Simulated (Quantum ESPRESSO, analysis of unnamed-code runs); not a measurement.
### SiC (F-43m):H_C (+1), modes by finite differences (Quantum ESPRESSO)

The cell holds 54 atoms: 27 Si, 26 C and 1 H. Cell: a = 9.288 Å, b = 9.288 Å, c = 9.288 Å, α = 60.0°, β = 60.0°, γ = 60.0°. It derives from SiC. Nearest the centre at fractional (0.417, 0.417, 0.417): H28 at 1.63 Å, Si29 at 1.98 Å, Si33 at 1.98 Å, Si27 at 1.99 Å, Si45 at 1.99 Å, C30 at 3.07 Å, C26 at 3.07 Å, C16 at 3.09 Å. The cell carries charge +1.

```
method               : Quantum ESPRESSO plane-wave DFT, PBE, GBRV 1.5 PBE potentials; relaxation of all atoms of a defect supercell at fixed charge in a uniform background (and 2 further levels or steps)
program              : Quantum ESPRESSO 7.5 and analysis of the unnamed code runs 0.2.0
settings of one run  : cutoff 612.256 eV, 114 bands, valence C: 4.0, Si: 4.0, H: 1.0 e, potential kinds C: us, Si: us, H: us
cost                 : 49 runs, 32 min in all on 4 MPI ranks of Arm Neoverse V2, shared host (the runs of this entry)
notes                : The cell carries charge +1 in a uniform background. The program’s warnings: negative rho. Limits: harmonic modes at zero temperature, one cell at the zone centre, and PBE’s own bond lengths, which move frequencies by a few per cent; hydrogen in a bridge or a short hydrogen bond is strongly anharmonic, and modes on the outer displaced atoms depend on the cut.
atoms displaced      : 8
highest modes        : 1802, 1140, 845, 802 cm⁻¹
highest mode lies on : H28, share 0.98
```

The highest mode lies at 1802 cm⁻¹, with a share of 0.98 on H28. In the relaxed cell the nearest neighbours of H28 are Si29 at 1.64 Å, Si27 at 1.64 Å and Si23 at 2.23 Å.

[Logs are printed without paths, hosts, clocks, repeated set-up lines and the standing remarks that a program may print on its own settings, such as how far it seeks lower states.]

[Hosts, paths, dates, database ids (printed as entryN), source tags and the programs' standing remarks are cut or masked in the printed files.]
